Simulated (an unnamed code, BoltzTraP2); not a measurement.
# RbCuBr2 (invented, started as alpha-NaFeO2): band edges, effective masses and transport, part 2 of 4

How do electrons and holes move in RbCuBr2 (invented, started as alpha-NaFeO2)? Find the band edges, their curvature and the transport coefficients against doping.

unnamed code; DFT PBE, scalar-relativistic, plane waves, PAW.

So far, gap on the ground-state mesh (eV): step 2 (a first look on a coarse mesh) 1.14; step 3 (relaxing cell and atoms) 1.05.

## 4. Relaxation

Band edges move by tens of meV for each per cent of volume, so cell and ions are relaxed before anything is read from the bands.

File input.yaml:

```yaml
crystal:
  lattice:
    - [2.144276348, 1.2379985267, 7.2653616127]
    - [-2.144276348, 1.2379985267, 7.2653616127]
    - [0.0, -2.4759970535, 7.2653616127]
  atoms:
    - { symbol: Rb, position: [1.0, 0.0, 0.0] }
    - { symbol: Cu, position: [0.5, 0.5, 0.5] }
    - { symbol: Br, position: [0.2280496901, 0.2280496901, 0.2280496901] }
    - { symbol: Br, position: [0.7719503099, 0.7719503099, 0.7719503099] }
kpoints:
  mp_grid: { grid: [9, 9, 9] }
hamiltonian:
  xc: pbe
scf:
  occupations: { method: gaussian, width: 0.02 }
output:
  forces: true
  stress: true
  eigenvalues: true
  write_density: true
  write_potential: true
  elf: true
  volumetric_format: npy
relax:
  adjacent_minimum: "off"
  f_tol: 0.005
  max_steps: 80
  cell: { stress_tol: 0.05 }
```

Command:

```sh
> dft run input.yaml --threads 2 --pin off --max-ram 5120MiB --backend cpu --events-out ev --progress --plain --runs-dir out
```

Numbers of over 12 decimals in the logs are rounded to 6 here.

What it wrote:

```text
[...]
Crystal: 4 atoms, lattice volume = 115.720 Å³
Basis set: ecut = 420 eV, 2269 PW (Γ), FFT grids on a1−a2, a2, −a2+a3, exchange–correlation on 60×108×60 points (8 copies of the dense FFT grid, shifted against one another)
Bands: 26, of which v1, the nominal top of the filled ones, is band 21 counted from 1 (20 counted from 0)
Symmetry: 12 space group operations
[...]
k-points: 85 of 729
[...]
SCF iter   1: F=—  HF=-15462.134812 eV  |F-HF|=—  |Δ(HF+E_count)|=         —  Δρ=1.39e-3  dr2=5.21e-3  ethr=1.77e-3  ⟨swp⟩=7.3  Hψ=11131  notcnv=0
[...]
SCF iter   8: F=-15462.134491 eV  HF=-15462.134491 eV  |F-HF|=1.28e-9  |Δ(HF+E_count)|=   8.83e-8  Δρ=1.78e-6  dr2=6.87e-9  ethr=2.38e-10  ⟨swp⟩=14.3  Hψ=17447  notcnv=0
SCF 1 converged in 8 iterations: F = -15462.134491 eV  dr2 = 6.87e-9
[...]
relax step   1: F+E_penalty+E_count = -15462.13449068 eV  Δ(F+E_penalty+E_count) = +0.000e0 eV  max|allowed force component| = 2.009e-3 eV/Å  Δτ_max = 0.0000 Å  P = -0.092 GPa  Ω = 115.720 Å³  (8 SCF iters, dr2 threshold 1.00e-7 eV, accepted)
Crystal: 4 atoms, lattice volume = 115.472 Å³
Basis set: ecut = 420 eV, 2221 PW (Γ), FFT grids on a1−a2, a2, −a2+a3, exchange–correlation on 60×108×60 points (8 copies of the dense FFT grid, shifted against one another)
[...]
SCF iter   5: F=-15462.135837 eV  HF=-15462.135837 eV  |F-HF|=2.87e-8  |Δ(HF+E_count)|=   7.06e-7  Δρ=4.73e-6  dr2=2.43e-8  ethr=2.93e-10  ⟨swp⟩=12.0  Hψ=18442  notcnv=0
SCF 2 converged in 5 iterations: F = -15462.135837 eV  dr2 = 2.43e-8
relax step   2: F+E_penalty+E_count = -15462.13583724 eV  Δ(F+E_penalty+E_count) = -1.347e-3 eV  max|allowed force component| = 1.609e-2 eV/Å  Δτ_max = 0.0034 Å  P = -0.061 GPa  Ω = 115.472 Å³  energy of the carried Pulay correction = +3.710e-5 eV  (5 SCF iters, dr2 threshold 1.23e-7 eV, accepted)
Crystal: 4 atoms, lattice volume = 114.564 Å³
[...]
SCF iter   6: F=-15462.135862 eV  HF=-15462.135862 eV  |F-HF|=3.48e-9  |Δ(HF+E_count)|=   1.29e-7  Δρ=4.19e-6  dr2=2.79e-8  ethr=9.93e-11  ⟨swp⟩=12.0  Hψ=17895  notcnv=0
SCF 3 converged in 6 iterations: F = -15462.135862 eV  dr2 = 2.79e-8
relax step   3: F+E_penalty+E_count = -15462.13586244 eV  Δ(F+E_penalty+E_count) = -2.521e-5 eV  max|allowed force component| = 4.711e-2 eV/Å  Δτ_max = 0.0118 Å  P = +0.136 GPa  Ω = 114.564 Å³  energy of the carried Pulay correction = +1.703e-4 eV  (6 SCF iters, dr2 threshold 4.17e-8 eV, rejected (line search))
[...]
relax step   4: F+E_penalty+E_count = -15462.13638183 eV  Δ(F+E_penalty+E_count) = -5.446e-4 eV  max|allowed force component| = 3.489e-3 eV/Å  Δτ_max = 0.0022 Å  P = -0.007 GPa  Ω = 115.182 Å³  energy of the carried Pulay correction = +7.984e-5 eV  (9 SCF iters, accepted)
[...]
relax step   5: F+E_penalty+E_count = -15462.13646025 eV  Δ(F+E_penalty+E_count) = -7.842e-5 eV  max|allowed force component| = 8.408e-4 eV/Å  Δτ_max = 0.0004 Å  P = +0.005 GPa  Ω = 115.093 Å³  energy of the carried Pulay correction = +9.321e-5 eV  (7 SCF iters, accepted)
[...]
SCF iter   6: F=-15462.136350 eV  HF=-15462.136350 eV  |F-HF|=1.53e-9  |Δ(HF+E_count)|=   1.43e-8  Δρ=1.91e-7  dr2=1.04e-11  ethr=1.00e-12  ⟨swp⟩=5.0  Hψ=12376  notcnv=0
SCF 6 converged in 6 iterations: F = -15462.136350 eV  dr2 = 1.04e-11
relax step   6: F+E_penalty+E_count = -15462.13635048 eV  Δ(F+E_penalty+E_count) = +1.098e-4 eV  max|allowed force component| = 8.387e-4 eV/Å  Δτ_max = 0.0000 Å  P = +0.006 GPa  Ω = 115.093 Å³  stress off target by 6.35e-3 GPa  SCF on the basis re-selected at this cell (its energy is not comparable with the rows above)  (6 SCF iters)
[...]
SCF converged after 6 iterations
Free energy (F): -15462.136350 eV
[...]
Internal energy: -15462.136350 eV  (E = F + TS)
E sigma→0 (E₀):  -15462.136350 eV
Fermi energy:    6.105971 eV
[...]
--- Forces (eV/Å), atoms counted from 1 ---
  atom   1  Rb     0.00000000     0.00000000    -0.00000000
  atom   2  Cu     0.00000000     0.00000000     0.00000000
  atom   3  Br     0.00000000     0.00000000    -0.00083875
  atom   4  Br     0.00000000    -0.00000000     0.00083875
  max |Σ_I F_I| component: 1.08e-19 eV/Å
--- Stress (GPa, compression-positive) ---
        0.006348       0.000000      -0.000000
        0.000000       0.006348       0.000000
       -0.000000       0.000000       0.004665
  P = ⅓ Tr σ = 0.0058 GPa (0.058 kbar)
--- Band table (eV; the first three rows and the last of 85) ---
  k-point 0: bands = [... 17 lower, 4.8075, 4.8978, 5.5312, 5.5312, 6.6309, 9.2705, 9.4764, 11.3192, ... 1 higher]
  k-point 1: bands = [... 17 lower, 4.8483, 4.9363, 5.4568, 5.5131, 7.0740, 9.4951, 9.5503, 11.0187, ... 1 higher]
  k-point 2: bands = [... 17 lower, 4.9105, 4.9673, 5.3163, 5.4909, 7.9205, 9.5142, 9.6549, 11.0748, ... 1 higher]
  k-point 84: bands = [... 17 lower, 4.8475, 4.9402, 5.4455, 5.5422, 7.8711, 8.8046, 9.3886, 11.0747, ... 1 higher]
--- Relaxed structure (5 steps of the walk, 4 accepted, 1 SCFs on fresh bases) ---
[...]
cell:  # Å, volume = 115.0931 Å³
    - [2.127604, 1.228372, 7.339680]
    - [-2.127604, 1.228372, 7.339680]
    - [0, -2.456745, 7.339680]
  atoms:
    - { symbol: Rb, position: [1.0, 5.551115123125783e-17, 5.551115123125783e-17] }
    - { symbol: Cu, position: [0.500000, 0.500000, 0.5] }
    - { symbol: Br, position: [0.228087, 0.228087, 0.228087] }
    - { symbol: Br, position: [0.771913, 0.771913, 0.771913] }
```

Elapsed: 25 s, on 2 threads of Intel Xeon 6975P-C (Granite Rapids), shared host; peak memory 0.6 GiB.

Step by step:

| step | energy less that of the first step (eV) | largest force component (eV/Å) | pressure (GPa) | volume (Å³) |
| --- | --- | --- | --- | --- |
| 1 | 0.0000 | 0.0020 | -0.09 | 115.72 |
| 2 | -0.0013 | 0.0161 | -0.06 | 115.47 |
| 3 | -0.0014 | 0.0471 | 0.14 | 114.56 |
| 4 | -0.0019 | 0.0035 | -0.01 | 115.18 |
| 5 | -0.0020 | 0.0008 | 0.01 | 115.09 |
| 6* | -0.0019 | 0.0008 | 0.01 | 115.09 |

Relaxation steps marked * repeat the geometry before them on a plane-wave basis chosen anew for their cell, so energy and pressure can jump there. Relaxation step 3 was tried and not accepted.

The run keeps the 12 symmetry operations that it works with, so distortions that break them were not tested.

| conventional cell, symmetrised | before | after | change |
| --- | --- | --- | --- |
| a (Å) | 4.289 | 4.255 | -0.8 % |
| b (Å) | 4.289 | 4.255 | -0.8 % |
| c (Å) | 21.796 | 22.019 | +1.0 % |
| volume (Å³/atom) | 28.93 | 28.77 | -0.5 % |

Final coordinates:

```cif
data_structure
_symmetry_space_group_name_H-M 'P 1'
_symmetry_Int_Tables_number 1
_cell_length_a 7.7399
_cell_length_b 7.7399
_cell_length_c 7.7399
_cell_angle_alpha 31.911
_cell_angle_beta 31.911
_cell_angle_gamma 31.911
_cell_volume 115.09
loop_
_atom_site_label
_atom_site_type_symbol
_atom_site_fract_x
_atom_site_fract_y
_atom_site_fract_z
_atom_site_occupancy
Rb1 Rb 0.00000 0.00000 0.00000 1
Cu2 Cu 0.50000 0.50000 0.50000 1
Br3 Br 0.22809 0.22809 0.22809 1
Br4 Br 0.77191 0.77191 0.77191 1
```

This step gave:

```
free energy                         : -15462.1364 eV
pressure                            : 0.005787 GPa
energy per atom                     : -3865.5341 eV
volume per atom                     : 28.77 Å³
VBM k                               : 0.4444, 0.4444, 0.4444
gap on the ground-state mesh        : 1.050 eV
direct gap on the ground-state mesh : 1.100 eV
```

Electrostatic potential energy in the ac plane of the conventional cell at fractional y = 0.000, with atoms of Rb and Cu and Br within 0.2 Å of it. With pseudopotentials it is smooth inside the atoms' cores, unlike the true potential.

Ten even steps from '_' (-62 eV) to '@' (10 eV), each cell a mean:
```
::--**%%@@@@@@@@@@@@@@##==::
@@@@@@@@@@@@@@@@@@@@@@@@@@@@
@@@@@@@@@@@@@@@@@@@@@@@@@@@@
@@@@@@@@@@@@@@@@@@@@@@@@@@@@
++**%%@@@@@@@@@@@@@@@@@@##++
____==%%@@@@@@@@@@@@@@**..__
##%%@@@@@@@@@@@@@@@@@@@@%%##
@@@@@@@@@@@@@@@@@@@@@@@@@@@@
@@@@@@@@@@@@@@@@@@@@@@@@@@@@
@@@@@@@@@@@@@@@@@@@@@@@@@@@@
@@@@@@@@@@@@@@@@@@@@@@@@@@@@
--==**@@@@@@@@@@@@@@@@%%++--
==++##@@@@@@@@@@@@@@@@%%**==
@@@@@@@@@@@@@@@@@@@@@@@@@@@@
@@@@@@@@@@@@@@@@@@@@@@@@@@@@
@@@@@@@@@@@@@@@@@@@@@@@@@@@@
@@@@@@@@@@@@@@@@@@@@@@@@@@@@
++**%%@@@@@@@@@@@@@@@@@@##**
____==%%@@@@@@@@@@@@@@**..__
####@@@@@@@@@@@@@@@@@@@@%%##
@@@@@@@@@@@@@@@@@@@@@@@@@@@@
@@@@@@@@@@@@@@@@@@@@@@@@@@@@
%%@@@@@@@@@@@@@@@@@@@@@@@@%%
....++%%@@@@@@@@@@@@%%##--..
```
Columns run along a (4.3 Å; values clipped at the 3rd and 97th percentile), rows up along c (22.0 Å), edges of the conventional cell, whose origin can differ from the input's. Atoms in or near the plane, at fractional coordinates: Rb at (0.00, 0.00), Cu at (0.00, 0.50), Br at (0.00, 0.23), Br at (0.00, 0.77).

Valence density in the ac plane of the conventional cell at fractional y = 0.000, with atoms of Rb and Cu and Br within 0.2 Å of it. It is the smooth field of the valence electrons, not physical close to the nuclei.

Ten steps, logarithmic in the rise over the least value, from '_' (0 e/Å³) to '@' (26 e/Å³), each cell a mean:
```
====--..____________..::--==
____________________________
__________........__________
____________....____________
::::::..____________....::::
::----::..__________..----::
::::....______________..::::
____________________________
____________________________
____________________________
..________........__________
@@##==..____________..::++@@
%%**--..______________::==##
__________........__________
____________________________
____________________________
____________________________
::::::..____________....::::
::----::..__________..----::
::::....______________..::::
____________......__________
__________........__________
....____________________....
====--::____________..--====
```
Columns run along a (4.3 Å), rows up along c (22.0 Å), edges of the conventional cell, whose origin can differ from the input's. Atoms in or near the plane, at fractional coordinates: Rb at (0.00, 0.00), Cu at (0.00, 0.50), Br at (0.00, 0.23), Br at (0.00, 0.77).

ELF in the ac plane of the conventional cell at fractional y = 0.000, with atoms of Rb and Cu and Br within 0.2 Å of it. It is the smooth field of the valence electrons, not physical close to the nuclei.

Ten even steps from '0' (0.01) to '9' (0.84), each cell a mean:
```
78973000015898
32112466531123
00024677753100
22111122211112
88863100124788
14997300158972
99863100024799
32101355420012
00001233210000
00012344432100
11124688753111
64211222211125
43111334321124
10124788763111
00011223221000
00001244320000
43211244310134
89974100036898
14997310158972
88752100113688
11011233221001
00024678763100
54211345421234
58984000026996
```
Columns run along a (4.3 Å), rows up along c (22.0 Å), edges of the conventional cell, whose origin can differ from the input's. Atoms in or near the plane, at fractional coordinates: Rb at (0.00, 0.00), Cu at (0.00, 0.50), Br at (0.00, 0.23), Br at (0.00, 0.77).

## 5. Tight relaxation

The runs that follow take small differences, which need a base closer to rest than an ordinary relaxation gives.

File input.yaml:

```yaml
crystal:
  lattice:
    - [2.1276035351, 1.2283724737, 7.339680129]
    - [-2.1276035351, 1.2283724737, 7.339680129]
    - [0.0, -2.4567449474, 7.339680129]
  atoms:
    - { symbol: Rb, position: [1.0, 0.0, 0.0] }
    - { symbol: Cu, position: [0.5, 0.5, 0.5] }
    - { symbol: Br, position: [0.2280868318, 0.2280868318, 0.2280868318] }
    - { symbol: Br, position: [0.7719131682, 0.7719131682, 0.7719131682] }
kpoints:
  mp_grid: { grid: [9, 9, 9] }
hamiltonian:
  xc: pbe
scf:
  occupations: { method: fixed }
output:
  forces: true
  stress: true
  eigenvalues: true
relax:
  adjacent_minimum: "off"
  f_tol: 0.001
  max_steps: 60
  cell: { stress_tol: 0.01 }
```

What it wrote:

```text
[...]
Crystal: 4 atoms, lattice volume = 115.093 Å³
Basis set: ecut = 420 eV, 2221 PW (Γ), FFT grids on a1−a3, a2−a3, a3, exchange–correlation on 60×60×108 points (8 copies of the dense FFT grid, shifted against one another)
Bands: 26, of which v1, the nominal top of the filled ones, is band 21 counted from 1 (20 counted from 0)
Symmetry: 12 space group operations
[...]
cell:  # Å, volume = 115.0931 Å³
    - [2.127604, 1.228372, 7.339680129]
    - [-2.127604, 1.228372, 7.339680129]
    - [0.0, -2.456745, 7.339680129]
  atoms:
    - { symbol: Rb, position: [1.0, -5.551115123125783e-17, 0.0] }
    - { symbol: Cu, position: [0.500000, 0.500000, 0.500000] }
    - { symbol: Br, position: [0.228087, 0.228087, 0.228087] }
    - { symbol: Br, position: [0.7719131682, 0.7719131682, 0.7719131682] }
[key lines of the parts left out:]
SCF converged after 7 iterations
Free energy (F): -15462.136350 eV
Fermi energy:    5.580555 eV
P = ⅓ Tr σ = 0.0058 GPa (0.058 kbar)
```

Elapsed: 8.3 s, on 2 threads; peak memory 0.59 GiB.

Little changed from the start: no atom moved by 0.005 Å and no cell edge by 0.1 %.

This step gave:

- pressure: 0.005785 GPa

## 6. Bands over the whole zone

A mesh of 18×18×18 points at fixed density shows where the extrema lie and feeds the interpolation.

input.yaml, the sections that differ from step 5:

```yaml
kpoints:
  mp_grid: { grid: [9, 9, 9] }
  band_path:
    path:
      - [[0.0, 0.0, 0.0], [0.5, 0.5, 0.5], [0.81466031, 0.18533969, 0.5]]
      - [[0.5, -0.18533969, 0.18533969], [0.5, 0.0, 0.0], [0.0, 0.0, 0.0], [0.34266984, -0.34266984, 0.0]]
      - [[0.65733016, 0.0, 0.34266984], [0.5, 0.0, 0.5], [0.0, 0.0, 0.0]]
    npoints: 8
scf:
  occupations: { method: gaussian, width: 0.01 }
  n_extra_bands: 10
output:
  eigenvalues: true
  boltztrap: { nscf_kmesh: [18, 18, 18] }
checkpoint:
  read: start.run
  write: ck
  compress: false
  write_wavefunctions: false
  write_every: 100000
# crystal, hamiltonian: as in step 5
# relax: removed
```

What it wrote:

```text
Warning: checkpoint.read: basis.xc_grid differs: saved 2, current 1 (points along each axis for each point of the dense box; where the key is left out runs that use forces, runs that use the stress, dielectric runs by a finite field, finite-displacement phonons, runs of phonons.displacement_patterns under a GGA or a meta-GGA, phonons by method: dfpt, dielectric runs by the response, runs on support functions, runs on [...]
[...]
Crystal: 4 atoms, lattice volume = 115.093 Å³
Basis set: ecut = 420 eV, 2221 PW (Γ), FFT grids on a1−a3, a2−a3, a3
Bands: 31, of which v1, the nominal top of the filled ones, is band 21 counted from 1 (20 counted from 0)
Symmetry: 12 space group operations
[...]
k-points: 85 of 729
[...]
SCF iter   3: F=-15462.136445 eV  HF=-15462.136445 eV  |F-HF|=1.07e-10  |Δ(HF+E_count)|=  6.17e-10  Δρ=4.18e-7  dr2=2.49e-10  ethr=5.90e-12  ⟨swp⟩=1.0  Hψ=6056  notcnv=0
SCF 1 converged in 3 iterations: F = -15462.136445 eV  dr2 = 2.49e-10
[...]
NSCF: frozen V_eff on 59 k-points
[...]
SCF converged after 3 iterations
Free energy (F): -15462.136445 eV
[...]
Internal energy: -15462.136445 eV  (E = F + TS)
E sigma→0 (E₀):  -15462.136445 eV
Fermi energy:    6.105787 eV
[...]
--- Band table (eV; the first three rows and the last of 85) ---
  k-point 0: bands = [... 17 lower, 4.8075, 4.8978, 5.5312, 5.5312, 6.6309, 9.2706, 9.4764, 11.3193, ... 6 higher]
  k-point 1: bands = [... 17 lower, 4.8483, 4.9364, 5.4568, 5.5131, 7.0740, 9.4951, 9.5503, 11.0187, ... 6 higher]
  k-point 2: bands = [... 17 lower, 4.9105, 4.9673, 5.3163, 5.4910, 7.9205, 9.5142, 9.6549, 11.0748, ... 6 higher]
  k-point 84: bands = [... 17 lower, 4.8475, 4.9402, 5.4455, 5.5422, 7.8712, 8.8046, 9.3886, 11.0747, ... 6 higher]
```

It took 19 s on 2 threads; peak memory 1.1 GiB.

Electronic bands along the path, in eV, zero at the Fermi level of the run; v1 is the highest filled band, c1 the lowest empty one:

| point | v4 | v3 | v2 | v1 | c1 | c2 | c3 | c4 |
| --- | --- | --- | --- | --- | --- | --- | --- | --- |
| Γ | -1.30 | -1.21 | -0.57 | -0.57 | 0.53 | 3.17 | 3.37 | 5.21 |
| halfway | -1.30 | -1.21 | -0.55 | -0.55 | 0.99 | 3.01 | 3.11 | 5.27 |
| T | -1.30 | -1.21 | -0.52 | -0.52 | 1.62 | 2.56 | 2.95 | 5.04 |
| halfway | -1.19 | -1.16 | -0.82 | -0.65 | 2.33 | 3.08 | 4.07 | 4.39 |
| H2 | -1.15 | -1.14 | -0.77 | -0.72 | 2.83 | 4.02 | 4.15 | 5.51 |
| jump to H0 | -1.15 | -1.14 | -0.77 | -0.72 | 2.83 | 4.02 | 4.15 | 5.51 |
| halfway | -1.17 | -1.16 | -0.75 | -0.73 | 2.66 | 3.59 | 4.67 | 4.89 |
| L | -1.21 | -1.19 | -0.73 | -0.58 | 2.46 | 2.99 | 4.16 | 5.35 |
| halfway | -1.19 | -1.14 | -0.81 | -0.61 | 1.99 | 3.39 | 3.53 | 5.13 |
| Γ | -1.30 | -1.21 | -0.57 | -0.57 | 0.53 | 3.17 | 3.37 | 5.21 |
| halfway | -1.17 | -1.16 | -0.77 | -0.73 | 2.32 | 3.47 | 3.72 | 4.88 |
| S0 | -1.15 | -1.14 | -0.77 | -0.73 | 2.82 | 4.04 | 4.20 | 5.39 |
| jump to S2 | -1.15 | -1.14 | -0.77 | -0.73 | 2.82 | 4.04 | 4.20 | 5.39 |
| halfway | -1.18 | -1.18 | -0.76 | -0.66 | 2.43 | 3.27 | 4.00 | 5.54 |
| F | -1.21 | -1.19 | -0.77 | -0.62 | 2.04 | 2.90 | 3.70 | 6.39 |
| halfway | -1.19 | -1.15 | -0.75 | -0.60 | 2.15 | 3.04 | 3.57 | 5.05 |
| Γ | -1.30 | -1.21 | -0.57 | -0.57 | 0.53 | 3.17 | 3.37 | 5.21 |

The path shows an indirect gap of 1.05 eV (valence top at T, conduction bottom at Γ). The least direct gap is 1.10 eV.

(Part 2 of 4 ends here.)

[Launcher and loader lines and one remark on files are left out of these logs.]

[Logs are printed without paths, hosts, clocks, repeated set-up lines and the standing remarks that a program may print on its own settings, such as how far it seeks lower states.]

[Hosts, paths, dates, database ids (printed as entryN), source tags and the programs' standing remarks are cut or masked in the printed files.]
